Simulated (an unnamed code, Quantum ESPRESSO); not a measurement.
# 1T-SrClBr, 1 layer in a field-effect set-up, part 3 of 7

Wanted: induced charge and band edges of 1T-SrClBr, 1 layer beside a charged plate.

Quantum ESPRESSO 7.5; plane-wave DFT, LDA, GBRV ultrasoft pseudopotentials; geometry by the unnamed code with PAW datasets.

So far. Step 3 (Ground state: neutral sheet, no gate): The run needed 16 iterations to bring the estimated error under 1e-07 Ry.

### Step 6. Bands along a path: neutral sheet, no gate

A bands run reads the converged density and follows the path given under K_POINTS.

Input file g0.bands.in:

```
&control
  prefix = 'g0.bands'
  outdir = './out'
  pseudo_dir = './pseudo'
  calculation = 'bands'
  tefield = .true.
  dipfield = .true.
/
&system
  ibrav = 0
  nat = 3
  ntyp = 3
  ecutwfc = 40
  ecutrho = 200
  occupations = 'smearing'
  smearing = 'fd'
  degauss = 0.004
  edir = 3
  emaxpos = 0.214827
  eopreg = 0.01
  eamp = 0.0
  nbnd = 18
/
&electrons
  conv_thr = 1e-07
  mixing_beta = 0.4
  electron_maxstep = 120
  mixing_mode = 'local-TF'
/
ATOMIC_SPECIES
  Br  79.9040  br_lda_v1.4.uspp.F.UPF
  Sr  87.6200  sr_lda_v1.uspp.F.UPF
  Cl  35.4500  cl_lda_v1.4.uspp.F.UPF
CELL_PARAMETERS angstrom
  4.51830400455437 -0.00000000000000 0.00000000000000
  -2.25915200227719 3.91296604996505 0.00000000000000
  0.00000000000000 0.00000000000000 25.57012226010000
ATOMIC_POSITIONS crystal
  Br  0.666666666667 0.333333333333 0.442175475011
  Sr  -0.000000000000 -0.000000000000 0.505378900399
  Cl  0.333333333333 0.666666666667 0.558326433491
K_POINTS crystal_b
4
  0.0000000000 0.0000000000 0.0000000000 14
  0.5000000000 0.0000000000 0.0000000000 14
  0.3333333333 0.3333333333 0.0000000000 14
  0.0000000000 0.0000000000 0.0000000000 1
```

The run is started by

```
cp -r out/g0.save out/g0.bands.save
cp out/g0.xml out/g0.bands.xml
OMP_NUM_THREADS=1 mpirun -n 4 pw.x -nk 4 -in g0.bands.in > g0.bands.out
```

Log:

```text
[banner, memory and clock lines left out]
Program PWSCF v.7.5 starts

          URL

     Presently no symmetry can be used with electric field

     Atomic positions and unit cell read from directory:
     ./out/g0.bands.save/

     G-vector sticks info

     bravais-lattice index     =            0
     lattice parameter (alat)  =       8.5384  a.u.
     unit-cell volume          =    3050.7803 (a.u.)^3
     number of atoms/cell      =            3
     number of atomic types    =            3
     number of electrons       =        24.00
     number of Kohn-Sham states=           18
     kinetic-energy cutoff     =      40.0000  Ry
     charge density cutoff     =     200.0000  Ry
     Exchange-correlation=  SLA  PZ   NOGX NOGC
                           (   1   1   0   0   0   0   0)

     celldm(1)=   8.538357  celldm(2)=   0.000000  celldm(3)=   0.000000
     celldm(4)=   0.000000  celldm(5)=   0.000000  celldm(6)=   0.000000

     crystal axes: (cart. coord. in units of alat)
               a(1) = (   1.000000  -0.000000   0.000000 )
               a(2) = (  -0.500000   0.866025   0.000000 )
               a(3) = (   0.000000   0.000000   5.659230 )

     reciprocal axes: (cart. coord. in units 2 pi/alat)
               b(1) = (  1.000000  0.577350 -0.000000 )
               b(2) = (  0.000000  1.154701 -0.000000 )
               b(3) = ( -0.000000 -0.000000  0.176702 )

     PseudoPot. # 1 for Br read from file:
     ./pseudo/br_lda_v1.4.uspp.F.UPF
     Pseudo is Ultrasoft + core correction, Zval =  7.0
     Generated by new atomic code, or converted to UPF format
     Using radial grid of  879 points,  6 beta functions with:
                l(1) =   0
                l(2) =   0
                l(3) =   1
                l(4) =   1
                l(5) =   2
                l(6) =   2
     Q(r) pseudized with  8 coefficients,  rinner =    1.100   1.100   1.100
                                                       1.100   1.100

     PseudoPot. # 2 for Sr read from file:
     ./pseudo/sr_lda_v1.uspp.F.UPF
     Pseudo is Ultrasoft + core correction, Zval = 10.0
     Generated by new atomic code, or converted to UPF format
     Using radial grid of  883 points,  6 beta functions with:
                l(1) =   0
                l(2) =   0
                l(3) =   1
                l(4) =   1
                l(5) =   2
                l(6) =   2
     Q(r) pseudized with  6 coefficients,  rinner =    1.400   1.400   1.400
                                                       1.400   1.400

     PseudoPot. # 3 for Cl read from file:
     ./pseudo/cl_lda_v1.4.uspp.F.UPF
     Pseudo is Ultrasoft + core correction, Zval =  7.0
     Generated by new atomic code, or converted to UPF format
     Using radial grid of  909 points,  6 beta functions with:
                l(1) =   0
                l(2) =   0
                l(3) =   1
                l(4) =   1
                l(5) =   2
                l(6) =   2
     Q(r) pseudized with  8 coefficients,  rinner =    1.300   1.300   1.300
                                                       1.300   1.300

     atomic species   valence    mass     pseudopotential
     Br                7.00    79.90400     Br( 1.00)
     Sr               10.00    87.62000     Sr( 1.00)
     Cl                7.00    35.45000     Cl( 1.00)

     No symmetry found

   Cartesian axes

     site n.     atom                  positions (alat units)
         1        Br     tau(   1) = (   0.5000000   0.2886751   2.5023728  )
         2        Sr     tau(   2) = (   0.0000000   0.0000000   2.8600555  )
         3        Cl     tau(   3) = (  -0.0000000   0.5773503   3.1596978  )

     number of k points=    43  Fermi-Dirac smearing, width (Ry)=  0.0040
                       cart. coord. in units 2pi/alat
        k(    1) = (   0.0000000   0.0000000   0.0000000), wk =   0.0465116
        k(    2) = (   0.0357143   0.0206197   0.0000000), wk =   0.0465116
        k(    3) = (   0.0714286   0.0412393   0.0000000), wk =   0.0465116
        k(    4) = (   0.1071429   0.0618590   0.0000000), wk =   0.0465116
        k(    5) = (   0.1428571   0.0824786   0.0000000), wk =   0.0465116
        k(    6) = (   0.1785714   0.1030983   0.0000000), wk =   0.0465116
        k(    7) = (   0.2142857   0.1237179   0.0000000), wk =   0.0465116
        k(    8) = (   0.2500000   0.1443376   0.0000000), wk =   0.0465116
        k(    9) = (   0.2857143   0.1649572   0.0000000), wk =   0.0465116
        k(   10) = (   0.3214286   0.1855769   0.0000000), wk =   0.0465116
        k(   11) = (   0.3571429   0.2061965   0.0000000), wk =   0.0465116
        k(   12) = (   0.3928571   0.2268162   0.0000000), wk =   0.0465116
        k(   13) = (   0.4285714   0.2474358   0.0000000), wk =   0.0465116
        k(   14) = (   0.4642857   0.2680555   0.0000000), wk =   0.0465116
        k(   15) = (   0.5000000   0.2886751   0.0000000), wk =   0.0465116
        k(   16) = (   0.4880952   0.3092948   0.0000000), wk =   0.0465116
        k(   17) = (   0.4761905   0.3299144   0.0000000), wk =   0.0465116
        k(   18) = (   0.4642857   0.3505341   0.0000000), wk =   0.0465116
        k(   19) = (   0.4523810   0.3711537   0.0000000), wk =   0.0465116
        k(   20) = (   0.4404762   0.3917734   0.0000000), wk =   0.0465116
        k(   21) = (   0.4285714   0.4123930   0.0000000), wk =   0.0465116
        k(   22) = (   0.4166667   0.4330127   0.0000000), wk =   0.0465116
        k(   23) = (   0.4047619   0.4536324   0.0000000), wk =   0.0465116
        k(   24) = (   0.3928571   0.4742520   0.0000000), wk =   0.0465116
        k(   25) = (   0.3809524   0.4948717   0.0000000), wk =   0.0465116
        k(   26) = (   0.3690476   0.5154913   0.0000000), wk =   0.0465116
        k(   27) = (   0.3571429   0.5361110   0.0000000), wk =   0.0465116
        k(   28) = (   0.3452381   0.5567306   0.0000000), wk =   0.0465116
        k(   29) = (   0.3333333   0.5773503   0.0000000), wk =   0.0465116
        k(   30) = (   0.3095238   0.5361110   0.0000000), wk =   0.0465116
        k(   31) = (   0.2857143   0.4948717   0.0000000), wk =   0.0465116
        k(   32) = (   0.2619048   0.4536324   0.0000000), wk =   0.0465116
        k(   33) = (   0.2380952   0.4123930   0.0000000), wk =   0.0465116
        k(   34) = (   0.2142857   0.3711537   0.0000000), wk =   0.0465116
        k(   35) = (   0.1904762   0.3299144   0.0000000), wk =   0.0465116
        k(   36) = (   0.1666667   0.2886751   0.0000000), wk =   0.0465116
        k(   37) = (   0.1428571   0.2474358   0.0000000), wk =   0.0465116
        k(   38) = (   0.1190476   0.2061965   0.0000000), wk =   0.0465116
[...]
1.4746   2.5731

          k = 0.3214 0.1856 0.0000 ( 13057 PWs)   bands (ev):

   -38.2710 -20.5404 -20.3975 -20.3061 -18.0610 -17.6811  -7.1907  -6.7949
    -6.7127  -6.1569  -5.8304  -5.6723  -0.0536   1.0299   1.3719   1.5781
     1.6096   2.7315

          k = 0.3571 0.2062 0.0000 ( 13033 PWs)   bands (ev):

   -38.2704 -20.5673 -20.3849 -20.3092 -18.0617 -17.6625  -7.2431  -6.7722
    -6.7018  -6.1602  -5.8533  -5.7031  -0.0929   1.1669   1.4725   1.7347
     1.7466   2.7895

          k = 0.3929 0.2268 0.0000 ( 13041 PWs)   bands (ev):

   -38.2699 -20.5896 -20.3738 -20.3118 -18.0661 -17.6438  -7.2903  -6.7505
    -6.6931  -6.1535  -5.8717  -5.7358  -0.1273   1.2517   1.6128   1.8607
     1.8771   2.8427

          k = 0.4286 0.2474 0.0000 ( 13031 PWs)   bands (ev):

   -38.2695 -20.6063 -20.3652 -20.3138 -18.0713 -17.6282  -7.3277  -6.7319
    -6.6869  -6.1433  -5.8851  -5.7651  -0.1537   1.2991   1.7442   1.9664
     1.9938   2.8853

          k = 0.4643 0.2681 0.0000 ( 13034 PWs)   bands (ev):

   -38.2693 -20.6165 -20.3597 -20.3150 -18.0753 -17.6180  -7.3516  -6.7191
    -6.6831  -6.1349  -5.8933  -5.7856  -0.1703   1.3243   1.8134   2.0715
     2.0775   2.9125

          k = 0.5000 0.2887 0.0000 ( 13030 PWs)   bands (ev):

   -38.2692 -20.6200 -20.3579 -20.3154 -18.0768 -17.6144  -7.3598  -6.7144
    -6.6819  -6.1317  -5.8960  -5.7930  -0.1759   1.3323   1.8314   2.0990
     2.1311   2.9218

          k = 0.4881 0.3093 0.0000 ( 13018 PWs)   bands (ev):

   -38.2692 -20.6192 -20.3578 -20.3168 -18.0756 -17.6150  -7.3574  -6.7203
    -6.6778  -6.1310  -5.9002  -5.7923  -0.1680   1.3282   1.8020   2.1261
     2.1403   2.9129

          k = 0.4762 0.3299 0.0000 ( 13004 PWs)   bands (ev):

   -38.2692 -20.6169 -20.3576 -20.3209 -18.0721 -17.6169  -7.3503  -6.7334
    -6.6702  -6.1289  -5.9121  -5.7910  -0.1445   1.3156   1.7394   2.1465
     2.2025   2.8937

          k = 0.4643 0.3505 0.0000 ( 13016 PWs)   bands (ev):

   -38.2691 -20.6132 -20.3574 -20.3276 -18.0664 -17.6199  -7.3386  -6.7495
    -6.6631  -6.1256  -5.9298  -5.7899  -0.1061   1.2938   1.6704   2.1704
     2.2780   2.8744

          k = 0.4524 0.3712 0.0000 ( 12988 PWs)   bands (ev):

   -38.2691 -20.6080 -20.3570 -20.3367 -18.0589 -17.6239  -7.3226  -6.7674
    -6.6581  -6.1215  -5.9514  -5.7900  -0.0541   1.2628   1.6044   2.2047
     2.3452   2.8619

          k = 0.4405 0.3918 0.0000 ( 12990 PWs)   bands (ev):

   -38.2690 -20.6015 -20.3566 -20.3478 -18.0500 -17.6287  -7.3025  -6.7865
    -6.6554  -6.1170  -5.9747  -5.7917   0.0101   1.2233   1.5439   2.2501
     2.3952   2.8610

          k = 0.4286 0.4124 0.0000 ( 12996 PWs)   bands (ev):

   -38.2689 -20.5938 -20.3609 -20.3559 -18.0400 -17.6340  -7.2789  -6.8066
    -6.6553  -6.1128  -5.9976  -5.7951   0.0847   1.1770   1.4886   2.3057
     2.4249   2.8739

          k = 0.4167 0.4330 0.0000 ( 12994 PWs)   bands (ev):

   -38.2688 -20.5849 -20.3751 -20.3554 -18.0296 -17.6396  -7.2523  -6.8279
    -6.6577  -6.1100  -6.0177  -5.8003   0.1677   1.1262   1.4372   2.3683
     2.4386   2.8985

          k = 0.4048 0.4536 0.0000 ( 12980 PWs)   bands (ev):

   -38.2688 -20.5752 -20.3902 -20.3549 -18.0192 -17.6451  -7.2233  -6.8505
    -6.6621  -6.1100  -6.0325  -5.8069   0.2570   1.0730   1.3885   2.4198
     2.4573   2.9312

          k = 0.3929 0.4743 0.0000 ( 12980 PWs)   bands (ev):

   -38.2687 -20.5648 -20.4058 -20.3543 -18.0096 -17.6502  -7.1927  -6.8744
    -6.6678  -6.1135  -6.0407  -5.8146   0.3504   1.0187   1.3418   2.4277
     2.5144   2.9699

          k = 0.3810 0.4949 0.0000 ( 12990 PWs)   bands (ev):

   -38.2686 -20.5541 -20.4212 -20.3538 -18.0011 -17.6546  -7.1614  -6.8997
    -6.6738  -6.1194  -6.0431  -5.8230   0.4453   0.9644   1.2972   2.4281
     2.5705   3.0153

          k = 0.3690 0.5155 0.0000 ( 12986 PWs)   bands (ev):

   -38.2685 -20.5435 -20.4356 -20.3533 -17.9943 -17.6579  -7.1305  -6.9258
    -6.6792  -6.1253  -6.0422  -5.8311   0.5390   0.9111   1.2555   2.4311
     2.6111   3.0673

          k = 0.3571 0.5361 0.0000 ( 12988 PWs)   bands (ev):

   -38.2685 -20.5340 -20.4481 -20.3530 -17.9894 -17.6602  -7.1017  -6.9515
    -6.6832  -6.1298  -6.0402  -5.8382   0.6275   0.8594   1.2189   2.4375
     2.6341   3.1201

          k = 0.3452 0.5567 0.0000 ( 12960 PWs)   bands (ev):

   -38.2684 -20.5269 -20.4570 -20.3528 -17.9865 -17.6615  -7.0785  -6.9731
    -6.6855  -6.1325  -6.0386  -5.8431   0.7050   0.8099   1.1915   2.4447
     2.6436   3.1614

          k = 0.3333 0.5774 0.0000 ( 12948 PWs)   bands (ev):

   -38.2684 -20.5243 -20.4602 -20.3527 -17.9856 -17.6618  -7.0687  -6.9824
    -6.6862  -6.1332  -6.0379  -5.8449   0.7625   0.7638   1.1805   2.4483
     2.6459   3.1774

          k = 0.3095 0.5361 0.0000 ( 12980 PWs)   bands (ev):

   -38.2685 -20.5319 -20.4501 -20.3530 -17.9887 -17.6612  -7.0957  -6.9556
    -6.6848  -6.1313  -6.0396  -5.8368   0.6788   0.7960   1.2285   2.4274
     2.6306   3.1185

          k = 0.2857 0.4949 0.0000 ( 12981 PWs)   bands (ev):

   -38.2687 -20.5430 -20.4314 -20.3534 -17.9958 -17.6613  -7.1327  -6.9152
    -6.6847  -6.1303  -6.0381  -5.8132   0.6056   0.7545   1.3252   2.3630
     2.5264   3.0236

          k = 0.2619 0.4536 0.0000 ( 13009 PWs)   bands (ev):

   -38.2690 -20.5487 -20.4150 -20.3524 -18.0043 -17.6647  -7.1564  -6.8800
    -6.6904  -6.1370  -6.0220  -5.7786   0.5377   0.7047   1.3954   2.2555
     2.3102   2.9632

          k = 0.2381 0.4124 0.0000 ( 13031 PWs)   bands (ev):

   -38.2695 -20.5460 -20.4066 -20.3472 -18.0129 -17.6726  -7.1623  -6.8533
    -6.7018  -6.1490  -5.9901  -5.7386   0.4710   0.6737   1.3961   2.0516
     2.1198   2.9112

          k = 0.2143 0.3712 0.0000 ( 13019 PWs)   bands (ev):

   -38.2701 -20.5345 -20.4078 -20.3374 -18.0220 -17.6841  -7.1512  -6.8374
    -6.7156  -6.1577  -5.9480  -5.6988   0.4089   0.6592   1.3106   1.7996
     1.9853   2.8402

          k = 0.1905 0.3299 0.0000 ( 13003 PWs)   bands (ev):

   -38.2708 -20.5146 -20.4156 -20.3257 -18.0336 -17.6966  -7.1269  -6.8334
    -6.7283  -6.1545  -5.9005  -5.6640   0.3582   0.6371   1.1708   1.5709
     1.8604   2.7462

          k = 0.1667 0.2887 0.0000 ( 13033 PWs)   bands (ev):

   -38.2716 -20.4885 -20.4258 -20.3147 -18.0509 -17.7064  -7.0951  -6.8403
    -6.7392  -6.1311  -5.8509  -5.6384   0.3230   0.5590   1.0521   1.3799
     1.7199   2.5871

          k = 0.1429 0.2474 0.0000 ( 13049 PWs)   bands (ev):

   -38.2725 -20.4653 -20.4293 -20.3053 -18.0763 -17.7103  -7.0623  -6.8537
    -6.7502  -6.0823  -5.8016  -5.6252   0.2980   0.4041   0.9932   1.2382
     1.5631   2.3796

          k = 0.1190 0.2062 0.0000 ( 13091 PWs)   bands (ev):

   -38.2733 -20.4669 -20.4051 -20.2977 -18.1094 -17.7075  -7.0357  -6.8660
    -6.7625  -6.0085  -5.7549  -5.6255   0.1569   0.3376   0.9466   1.1444
     1.4296   2.2017

          k = 0.0952 0.1650 0.0000 ( 13097 PWs)   bands (ev):

   -38.2741 -20.4786 -20.3696 -20.2919 -18.1469 -17.6995  -7.0233  -6.8675
    -6.7756  -5.9176  -5.7134  -5.6374  -0.0653   0.3671   0.8756   1.0702
     1.3664   2.0555

          k = 0.0714 0.1237 0.0000 ( 13073 PWs)   bands (ev):

   -38.2747 -20.4902 -20.3354 -20.2875 -18.1838 -17.6893  -7.0273  -6.8538
    -6.7883  -5.8247  -5.6805  -5.6537  -0.2755   0.4260   0.7849   1.0114
     1.3591   1.9415

          k = 0.0476 0.0825 0.0000 ( 13073 PWs)   bands (ev):

   -38.2752 -20.4994 -20.3072 -20.2846 -18.2150 -17.6797  -7.0392  -6.8326
    -6.7989  -5.7551  -5.6682  -5.6480  -0.4475   0.5046   0.7002   0.9663
     1.3688   1.8591

          k = 0.0238 0.0412 0.0000 ( 13089 PWs)   bands (ev):

   -38.2755 -20.5054 -20.2888 -20.2829 -18.2357 -17.6730  -7.0497  -6.8150
    -6.8058  -5.7379  -5.6437  -5.6333  -0.5607   0.5846   0.6434   0.9232
     1.3778   1.8086

          k = 0.0000 0.0000 0.0000 ( 13135 PWs)   bands (ev):

   -38.2756 -20.5074 -20.2823 -20.2823 -18.2430 -17.6706  -7.0536  -6.8082
    -6.8082  -5.7394  -5.6280  -5.6280  -0.6003   0.6237   0.6237   0.8993
     1.3812   1.7914

     XML data file, pseudopotentials, collected wavefunctions

[key lines of the parts left out:]
Dipole field          0.0003 Ry au,
```

Numbers from this step:

```
valence top, on the run's zero       : -5.625 eV
conduction bottom, on the run's zero : -0.6003 eV
```

Band numbers count within the set of bands kept for display. The electronic bands at the labelled points (eV, zero at the highest filled level of the SCF mesh; v1 is the highest filled band, c1 the lowest empty one):

| point | v4 | v3 | v2 | v1 | c1 | c2 | c3 | c4 |
| --- | --- | --- | --- | --- | --- | --- | --- | --- |
| Γ | -1.18 | -0.11 | 0.00 | 0.00 | 5.03 | 6.25 | 6.25 | 6.53 |
| halfway | -1.11 | -0.47 | -0.15 | -0.01 | 5.64 | 6.29 | 6.84 | 6.88 |
| M | -1.06 | -0.51 | -0.27 | -0.17 | 5.45 | 6.96 | 7.46 | 7.72 |
| halfway | -1.03 | -0.48 | -0.39 | -0.17 | 5.79 | 6.75 | 7.06 | 7.99 |
| K | -1.06 | -0.51 | -0.41 | -0.22 | 6.39 | 6.39 | 6.81 | 8.07 |
| halfway | -1.11 | -0.51 | -0.22 | -0.01 | 5.95 | 6.18 | 6.68 | 7.01 |
| Γ | -1.18 | -0.11 | 0.00 | 0.00 | 5.03 | 6.25 | 6.25 | 6.53 |

Along this path the valence top lies between K and Γ and the conduction bottom at Γ.

[end of part 3 of 7]

[Logs are printed without paths, hosts, clocks, repeated set-up lines and the standing remarks that a program may print on its own settings, such as how far it seeks lower states.]

[Hosts, paths, dates, database ids (printed as entryN), source tags and the programs' standing remarks are cut or masked in the printed files.]

[Maps of the electrostatic potential energy from the unnamed code leave out the sawtooth potential of an applied field or a dipole correction, so their vacuum need not be flat; planar profiles and work functions include it.]
